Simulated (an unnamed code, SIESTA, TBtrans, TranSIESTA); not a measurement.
# 3 layers of Pt in Pd(100), on the host's in-plane sites (relaxed at zero bias, lead layers held): electron transport, part 2 of 4

Aim: how much does the transmission of 3 layers of Pt in Pd(100), on the host's in-plane sites (relaxed at zero bias, lead layers held) hang on the level of theory, and what does each level cost? The current runs along the third cell vector; the first and last atoms are layers of the leads.

SIESTA 5.4.2, the unnamed code, TranSIESTA 5.4.2 and TBtrans 5.4.2; PBE, numerical atomic orbitals (DZP), PseudoDojo norm-conserving files converted to PSML; other levels are named step by step (the session's first sound run).

So far, transmission at the Fermi level: step 3 (the same cell by plane waves) 1.22.

In doubt: a PseudoDojo file used here is known to give poor structures and forces, which bears on pressures, cells, forces and phonons.

## (4) Bulk run of the lead

This step: PBE, numerical atomic orbitals (DZP), PseudoDojo norm-conserving files converted to PSML; periodic bulk run (SIESTA 5.4.2).

System of this step: principal layer of the lead. The cell holds 4 atoms: 4 Pd. Cell: a = 2.786 Å, b = 2.786 Å, c = 7.880 Å, α = 90.0°, β = 90.0°, γ = 90.0°. The structure's axis is c.

First the electrode alone: a periodic run of one principal layer, saved for the self-energies. Its Fermi level is the reference for all that follows.

ELEC.fdf reads:

```
SystemLabel ELEC
NumberOfAtoms 4
NumberOfSpecies 2
%block ChemicalSpeciesLabel
  1 46 Pd
  2 78 Pt
%endblock ChemicalSpeciesLabel
LatticeConstant 1.0 Ang
%block LatticeVectors
  2.786001 0.000000 0.000000
  0.000000 2.786001 0.000000
  0.000000 0.000000 7.880000
%endblock LatticeVectors
AtomicCoordinatesFormat Ang
%block AtomicCoordinatesAndAtomicSpecies
  0.000000 0.000000 0.985000 1
  1.393000 1.393000 2.955000 1
  0.000000 0.000000 4.925000 1
  1.393000 1.393000 6.895000 1
%endblock AtomicCoordinatesAndAtomicSpecies
XC.Functional GGA
XC.Authors PBE
PAO.BasisSize DZP
PAO.EnergyShift 0.01 Ry
PAO.SplitNorm 0.15
Mesh.Cutoff 300 Ry
ElectronicTemperature 300 K
Spin non-polarized
MaxSCFIterations 200
SCF.MustConverge true
SCF.DM.Tolerance 0.0001
SCF.H.Tolerance 0.001 eV
SCF.Mixer.Method Pulay
SCF.Mixer.Weight 0.05
SCF.Mixer.History 10
WriteMullikenPop 1
%block kgrid.MonkhorstPack
  10 0 0 0.0
  0 10 0 0.0
  0 0 12 0.0
%endblock kgrid.MonkhorstPack
Diag.ParallelOverK true
TS.HS.Save true
TS.DE.Save true
```

On the command line:

```sh
> OMP_NUM_THREADS=1 mpirun -n 4 siesta ELEC.fdf > dzp.lead.out
```

The log of the run:

```text
[set-up: chosen lines alone; mixer, timer, moment and ruler lines and repeats of a warning are left out throughout]
                           *  WELCOME TO SIESTA  *
reinit: Reading from file ELEC.fdf
reinit: System Label: ELEC
Semicore shell(s) with  8 electrons included in the valence for Pd
Semicore shell(s) with  8 electrons included in the valence for Pt
%block PAO.Basis                 # Define Basis set
# WARNING: This information might be incomplete!
Pd                    5                    # Species label, number of l-shells
 n=4   0   1                         # n, l, Nzeta
   2.568
   1.000
 n=5   0   2                         # n, l, Nzeta
   7.504      5.540
   1.000      1.000
 n=4   1   1                         # n, l, Nzeta
   2.914
   1.000
 n=5   1   1                         # n, l, Nzeta
   7.504
   1.000
 n=4   2   2                         # n, l, Nzeta
   4.908      3.224
   1.000      1.000
Pt                    5                    # Species label, number of l-shells
 n=5   0   1                         # n, l, Nzeta
   2.496
   1.000
 n=6   0   2                         # n, l, Nzeta
   6.393      4.658
   1.000      1.000
 n=5   1   1                         # n, l, Nzeta
   2.949
   1.000
 n=6   1   1                         # n, l, Nzeta
   6.393
   1.000
 n=5   2   2                         # n, l, Nzeta
   4.859      3.270
   1.000      1.000
%endblock PAO.Basis
siesta: System type = bulk
initatomlists: Number of atoms, orbitals, and projectors:      4    76    72
redata: Spin configuration                          = none
redata: Mesh Cutoff                                 =   300.0000 Ry
redata: Max. number of SCF Iter                     =      200
Total number of electrons:    72.000000
siesta: k-grid: Number of k-points = 660
Attempting to read DM from file... Failed...
InitMesh: MESH = 30 x 30 x 90 = 81000
InitMesh: Mesh cutoff (required, used) =   300.000   320.466 Ry
[...]
iscf     Eharris(eV)        E_KS(eV)     FreeEng(eV)     dDmax    Ef(eV) dHmax(eV)
   scf:    1   -14725.057125   -14742.660327   -14742.678806  0.466434 -4.841971  2.662520
   scf:    2   -14743.026665   -14742.847388   -14742.866077  0.018898 -4.928689  2.325930
   scf:    3   -14743.662097   -14743.442503   -14743.462160  0.126323 -5.528713  0.020586
   scf:    4   -14743.442671   -14743.442655   -14743.462387  0.002523 -5.523329  0.028865
   scf:    5   -14743.442400   -14743.442531   -14743.462497  0.002480 -5.542450  0.002023
   scf:    6   -14743.442509   -14743.442523   -14743.462489  0.000555 -5.545752  0.008647
   scf:    7   -14743.442534   -14743.442532   -14743.462497  0.000511 -5.543015  0.001032
   scf:    8   -14743.442532   -14743.442532   -14743.462497  0.000015 -5.543115  0.000765
SCF Convergence by DM+H criterion
max |DM_out - DM_in|         :     0.0000151583
max |H_out - H_in|      (eV) :     0.0007646493
SCF cycle converged after 8 iterations
[...]
siesta: E_KS(eV) =           -14743.4425
[...]
Max    0.003963    constrained
[...]
siesta: Final energy (eV):
siesta:  Band Struct. =   -2363.093347
siesta:       Kinetic =    4937.401869
siesta:       Hartree =    2874.045470
siesta:         Edftu =       0.000000
siesta:       Eso     =       0.000000
siesta:    Ext. field =       0.000000
siesta:         Exch. =   -2170.449591
siesta:         Corr. =    -130.508241
siesta:     Bulk bias =       0.000000
siesta:   Exch.-corr. =   -2300.957832
siesta:  Ion-electron =  -11146.186158
siesta:       Ion-ion =   -9107.745881
siesta:       Ekinion =       0.000000
siesta: D3 dispersion =       0.000000
siesta:         Total =  -14743.442532
siesta:         Fermi =      -5.543115
[...]
WARNING: BASIS_ENTHALPY and BASIS_HARRIS_ENTHALPY files are deprecated. They will be removed in future releases.
[...]
Mulliken Atomic Populations:
Atom #   charge [q] valence [e]  Species
     1    -0.000000   18.000000  Pd
     2     0.000000   18.000000  Pd
     3    -0.000000   18.000000  Pd
     4     0.000000   18.000000  Pd
--------------------
 Total    -0.000000
[...]
Job completed
Job completed
```

Hardware: 4 MPI ranks of Arm Neoverse V1, shared host.

Numbers from this step:

```yaml
free_energy: -14743.4625 eV
fermi_energy: -5.543 eV
orbitals: 76
largest_coupling_past_the_next_principal_layer: 0 eV
```

SIESTA lists orbital radii in bohr. The longest on the lead's atoms, 7.50 bohr, is 3.97 Å, so two such orbitals overlap up to 7.94 Å; the nearest atoms of layers two apart are 10.05 Å apart. The projectors of the pseudopotentials let the Hamiltonian reach a little farther than the overlap.

The open system couples each principal layer to its neighbours alone. The stored Hamiltonian has no element past the next layer.

## (5) Self-consistent junction, 0 V, case PBE, DZP

This step: PBE, numerical atomic orbitals (DZP), PseudoDojo norm-conserving files converted to PSML; open system by non-equilibrium Green functions (TranSIESTA 5.4.2).

System of this step: 3 layers of Pt in Pd(100), on the host's in-plane sites as built, then relaxed. The cell holds 16 atoms: 13 Pd and 3 Pt. Its edges and angles: a = 2.786 Å, b = 2.786 Å, c = 31.656 Å, α = 90.0°, β = 90.0°, γ = 90.0°. Regions: left electrode layer, 4 atoms (4 Pd); scattering region, 8 atoms (5 Pd and 3 Pt); right electrode layer, 4 atoms (4 Pd). The structure's axis is c.

The scattering region is made self-consistent with the leads attached; the density comes from a contour in the complex plane, and the charge is free to flow in or out.

DEV.fdf reads:

```
SystemLabel DEV
NumberOfAtoms 16
NumberOfSpecies 2
%block ChemicalSpeciesLabel
  1 46 Pd
  2 78 Pt
%endblock ChemicalSpeciesLabel
LatticeConstant 1.0 Ang
%block LatticeVectors
  2.786001 0.000000 0.000000
  0.000000 2.786001 0.000000
  0.000000 0.000000 31.656031
%endblock LatticeVectors
AtomicCoordinatesFormat Ang
%block AtomicCoordinatesAndAtomicSpecies
  0.000000 0.000000 0.985000 1
  1.393000 1.393000 2.955000 1
  0.000000 0.000000 4.925000 1
  1.393000 1.393000 6.895000 1
  -0.000000 -0.000000 8.867394 1
  1.393000 1.393000 10.843685 1
  -0.000000 -0.000000 12.826946 2
  1.393000 1.393000 14.842824 2
  -0.000000 -0.000000 16.858618 2
  1.393000 1.393000 18.842048 1
  -0.000000 -0.000000 20.819115 1
  1.393000 1.393000 22.791235 1
  0.000000 0.000000 24.761031 1
  1.393000 1.393000 26.731031 1
  0.000000 0.000000 28.701031 1
  1.393000 1.393000 30.671031 1
%endblock AtomicCoordinatesAndAtomicSpecies
XC.Functional GGA
XC.Authors PBE
PAO.BasisSize DZP
PAO.EnergyShift 0.01 Ry
PAO.SplitNorm 0.15
Mesh.Cutoff 300 Ry
ElectronicTemperature 300 K
Spin non-polarized
MaxSCFIterations 200
SCF.MustConverge true
SCF.DM.Tolerance 0.002
SCF.H.Tolerance 0.03 eV
TS.SCF.DM.Tolerance 0.0001
TS.SCF.H.Tolerance 2.205e-04 Ry
SCF.Mixer.Method Pulay
SCF.Mixer.Weight 0.05
SCF.Mixer.History 10
WriteMullikenPop 1
%block kgrid.MonkhorstPack
  10 0 0 0.0
  0 10 0 0.0
  0 0 2 0.0
%endblock kgrid.MonkhorstPack
%block TS.Elecs
  Left
  Right
%endblock TS.Elecs
%block TS.Elec.Left
  HS ELEC.TSHS
  DM-init bulk
  chemical-potential Left
  semi-inf-direction -A3
  electrode-position 1
  bulk true
  Eta 0.0001 eV
  Out-of-core true
  tbt.Out-of-core false
%endblock TS.Elec.Left
%block TS.Elec.Right
  HS ELEC.TSHS
  DM-init bulk
  chemical-potential Right
  semi-inf-direction +A3
  electrode-position end -1
  bulk true
  Eta 0.0001 eV
  Out-of-core true
  tbt.Out-of-core false
%endblock TS.Elec.Right
%block TS.ChemPots
  Left
  Right
%endblock TS.ChemPots
%block TS.ChemPot.Left
  mu V/2
  contour.eq
    begin
      C-Left
      T-Left
    end
%endblock TS.ChemPot.Left
%block TS.Contour.C-Left
  part circle
  from -120.0 eV + V/2 to -10 kT + V/2
  points 40
  method g-legendre
%endblock TS.Contour.C-Left
%block TS.Contour.T-Left
  part tail
  from prev to inf
  points 10
  method g-fermi
%endblock TS.Contour.T-Left
%block TS.ChemPot.Right
  mu -V/2
  contour.eq
    begin
      C-Right
      T-Right
    end
%endblock TS.ChemPot.Right
%block TS.Contour.C-Right
  part circle
  from -120.0 eV - V/2 to -10 kT - V/2
  points 40
  method g-legendre
%endblock TS.Contour.C-Right
%block TS.Contour.T-Right
  part tail
  from prev to inf
  points 10
  method g-fermi
%endblock TS.Contour.T-Right
TS.Elecs.Neglect.Principal true
TS.Contours.Eq.Pole 2.5 eV
%block TS.Contours.nEq
  neq
%endblock TS.Contours.nEq
%block TS.Contour.nEq.neq
  part line
  from -|V|/2 - 5 kT to |V|/2 + 5 kT
  delta 0.02 eV
  method mid-rule
%endblock TS.Contour.nEq.neq
Diag.ParallelOverK true
SaveElectrostaticPotential true
DM.UseSaveDM true
SolutionMethod transiesta
TS.Voltage 0 eV
TS.SCF.dQ.Converge false
TS.Contours.nEq.Eta 0.005 eV
```

On the command line:

```sh
> OMP_NUM_THREADS=1 mpirun -n 4 siesta DEV.fdf > dzp.scf0.out
```

The log of the run:

```text
[set-up: chosen lines alone; mixer, timer, moment and ruler lines and repeats of a warning are left out throughout]
                           *  WELCOME TO SIESTA  *
reinit: Reading from file DEV.fdf
reinit: System Label: DEV
Semicore shell(s) with  8 electrons included in the valence for Pd
Semicore shell(s) with  8 electrons included in the valence for Pt
# WARNING: This information might be incomplete!
siesta: System type = bulk
initatomlists: Number of atoms, orbitals, and projectors:     16   304   330
redata: Spin configuration                          = none
redata: Mesh Cutoff                                 =   300.0000 Ry
redata: Max. number of SCF Iter                     =      200
Total number of electrons:   288.000000
siesta: k-grid: Number of k-points = 116
Electrode: Left has very few k-points in the semi-infinite direction, at least 20 is recommended.
ts: Voltage                                         =    0.0000 Volts
ts: Electronic temperature                          =  300.000000 K
ts: Solution method                                 =    BTD
ts:           >> Electrodes <<
ts: >> Left
ts:   Semi-infinite direction for electrode         = negative wrt. E3
ts:   Chemical shift                                =    0.000000 eV
ts:   Electronic temperature                        =  300.000000 K
ts:   Bulk H, S in electrode region                 =    T
ts: >> Right
ts:   Semi-infinite direction for electrode         = positive wrt. E3
ts:   Chemical shift                                =    0.000000 eV
ts:   Electronic temperature                        =  300.000000 K
ts:   Bulk H, S in electrode region                 =    T
ts:            >> Residual contour <<
ts:    Number of poles                              =   16
ts:          >> Equilibrium contour <<
 Left principal cell is perfect!
 Right principal cell is perfect!
Attempting to read DM, EDM from TSDE file... Failed...
Attempting to read DM from file... Failed...
transiesta: Initialization run using siesta
InitMesh: MESH = 30 x 30 x 360 = 324000
InitMesh: Mesh cutoff (required, used) =   300.000   320.466 Ry
[...]
iscf     Eharris(eV)        E_KS(eV)     FreeEng(eV)     dDmax    Ef(eV) dHmax(eV)
   scf:    1   -45814.087948   -54348.004034   -54348.022035  1.044279 -2.824102**********
   scf:    2   468723.176786   101919.292644   101919.275603 67.898347-16.308504**********
   scf:    3   -80452.788742   -54850.355262   -54850.394764 67.052351 -3.584930699.675418
   scf:    4   -58420.736611   -57640.737498   -57640.793545  8.739907 -5.463584533.281840
   scf:    5   -58287.819750   -58042.623903   -58042.692657  0.298358 -5.023401382.376312
   scf:    6   -58129.169400   -58259.624111   -58259.695687  0.184027 -4.926298186.233895
   scf:    7   -57001.119894   -58185.595931   -58185.646103  0.413738 -4.625055325.609814
   scf:    8   -55762.526840   -57952.465570   -57952.534723  0.434642 -5.259662420.123516
   scf:    9   -58340.274510   -58550.923191   -58550.994952  0.340919 -5.031052 71.882466
   scf:   10   -54653.568231   -57183.262163   -57183.289827  0.503965 -4.207603638.463655
   scf:   11   -57230.244032   -57206.806365   -57206.833656  0.006734 -4.224399633.059014
   scf:   12   -57712.422572   -57466.861026   -57466.892657  0.055172 -4.532840572.582059
[... 63 further cycles ...]
ts-scf:   40   -68717.010992   -68717.033977   -68717.033977  0.000617 -5.700449  0.015496
ts-q:         D        E1        C1        E2        C2         dQ
ts-q:   143.421    71.403     0.581    71.403     0.596  0.663E-03
ts-scf:   41   -68717.061428   -68717.047389   -68717.047389  0.001242 -5.700449  0.027727
ts-q:   143.421    71.403     0.581    71.403     0.596  0.363E-03
ts-scf:   42   -68716.990586   -68717.019117   -68717.019117  0.000974 -5.700449  0.020130
ts-q:   143.421    71.403     0.581    71.403     0.596  0.401E-03
ts-scf:   43   -68717.009322   -68717.014206   -68717.014206  0.000924 -5.700449  0.014545
ts-q:   143.421    71.403     0.581    71.403     0.596  0.277E-03
ts-scf:   44   -68717.010383   -68717.012346   -68717.012346  0.000188 -5.700449  0.008182
ts-q:   143.421    71.403     0.581    71.403     0.596  0.615E-03
ts-scf:   45   -68717.044492   -68717.028281   -68717.028281  0.000411 -5.700449  0.010156
ts-q:   143.421    71.403     0.581    71.403     0.596  0.357E-03
ts-scf:   46   -68717.027197   -68717.027845   -68717.027845  0.000422 -5.700449  0.003682
ts-q:   143.421    71.403     0.581    71.403     0.596  0.327E-03
ts-scf:   47   -68717.030255   -68717.029063   -68717.029063  0.000479 -5.700449  0.009237
ts-q:   143.421    71.403     0.581    71.403     0.596  0.431E-03
ts-scf:   48   -68717.039011   -68717.033995   -68717.033995  0.000338 -5.700449  0.002872
ts-q:   143.421    71.403     0.581    71.403     0.596  0.365E-03
ts-scf:   49   -68717.026100   -68717.030075   -68717.030075  0.000249 -5.700449  0.004348
ts-q:   143.421    71.403     0.581    71.403     0.596  0.455E-03
ts-scf:   50   -68717.026817   -68717.028409   -68717.028409  0.000088 -5.700449  0.003141
ts-q:   143.421    71.403     0.581    71.403     0.596  0.389E-03
ts-scf:   51   -68717.021496   -68717.024980   -68717.024980  0.000054 -5.700449  0.002917
SCF Convergence by DM+H criterion
max |DM_out - DM_in|         :     0.0000543551
max |H_out - H_in|      (eV) :     0.0029169780
     Q(TS) - Q(dev)          :     0.0003893733
SCF cycle converged after 51 iterations
[...]
siesta: E_KS(eV) =           -58573.5700
[...]
Max    0.375936    constrained
[...]
Max    0.375936    constrained
[...]
transiesta: Charge distribution, target =    288.00000
Total charge                  [Q]  :    288.00039
Device                        [D]  :    143.42119
Left                          [E1] :    71.40285
Left                 / device [C1] :     0.58066
Right                         [E2] :    71.40285
Right                / device [C2] :     0.59569
Other                         [O]  :      0.59715
Excess charge                [dQ]  :  3.89373E-04
[...]
siesta: Final energy (eV):
siesta:  Band Struct. =   -9665.126904
siesta:       Kinetic =   19084.902755
siesta:       Hartree =   10730.257601
siesta:         Edftu =       0.000000
siesta:       Eso     =       0.000000
siesta:    Ext. field =       0.000000
siesta:         Exch. =   -8874.973238
siesta:         Corr. =    -541.867996
siesta:     Bulk bias =       0.000000
siesta:   Exch.-corr. =   -9416.841234
siesta:  Ion-electron =  -42638.022492
siesta:       Ion-ion =  -36333.866678
siesta:       Ekinion =       0.000000
siesta: D3 dispersion =       0.000000
siesta:         Total =  -58573.570048
ts:         E-dN  =       0.000000
ts:     Band Stru =   -4930.755790
ts:       Kinetic =    9214.795032
ts:      Ion-elec =  -42911.369701
ts:         Total =  -68717.024980
siesta:         Fermi =      -5.700449
siesta: Atomic forces (eV/Ang):
siesta:      1   -0.000002   -0.000002   -0.004136
siesta:      2    0.000002    0.000002    0.003143
siesta:      3   -0.000002   -0.000003   -0.030274
siesta:      4    0.000002    0.000003   -0.329069
siesta:      5   -0.000003   -0.000003    0.375936
siesta:      6    0.000002    0.000002    0.059415
siesta:      7   -0.000003   -0.000003    0.044515
siesta:      8    0.000003    0.000003   -0.004321
siesta:      9   -0.000003   -0.000003   -0.050402
siesta:     10    0.000002    0.000003   -0.043535
siesta:     11   -0.000002   -0.000002   -0.050464
siesta:     12    0.000003    0.000003   -0.024768
siesta:     13   -0.000003   -0.000003    0.031791
siesta:     14    0.000002    0.000002    0.010844
siesta:     15   -0.000002   -0.000002   -0.003842
siesta:     16    0.000001    0.000001    0.003883
siesta: ----------------------------------------
siesta:    Tot   -0.000004   -0.000004   -0.011282
[...]
WARNING: BASIS_ENTHALPY and BASIS_HARRIS_ENTHALPY files are deprecated. They will be removed in future releases.
[...]
Mulliken Atomic Populations:
Atom #   charge [q] valence [e]  Species
     1    -0.000000   18.000000  Pd
     2    -0.000013   18.000013  Pd
     3    -0.000885   18.000885  Pd
     4     0.009144   17.990856  Pd
     5     0.009085   17.990915  Pd
     6    -0.135141   18.135141  Pd
     7     0.140494   17.859506  Pt
     8    -0.046011   18.046011  Pt
     9     0.140407   17.859593  Pt
    10    -0.134502   18.134502  Pd
    11     0.012689   17.987311  Pd
    12     0.003615   17.996385  Pd
    13     0.001133   17.998867  Pd
    14    -0.000390   18.000390  Pd
    15    -0.000015   18.000015  Pd
    16     0.000000   18.000000  Pd
--------------------
 Total    -0.000389
[...]
Job completed
Job completed
```

This step gave:

```
orbitals                         : 304
excess charge of the open region : 3.89e-4 e
```

The open region is not held to a fixed charge; it ends 3.9e-4 electron over neutrality, which is small.

(Part 2 of 4 ends here.)

[Logs are printed without paths, hosts, clocks, repeated set-up lines and the standing remarks that a program may print on its own settings, such as how far it seeks lower states.]

[Hosts, paths, dates, database ids (printed as entryN), source tags and the programs' standing remarks are cut or masked in the printed files.]

[The hand estimate by Mott's formula is printed only where it lies within 25 % of the full integral.]
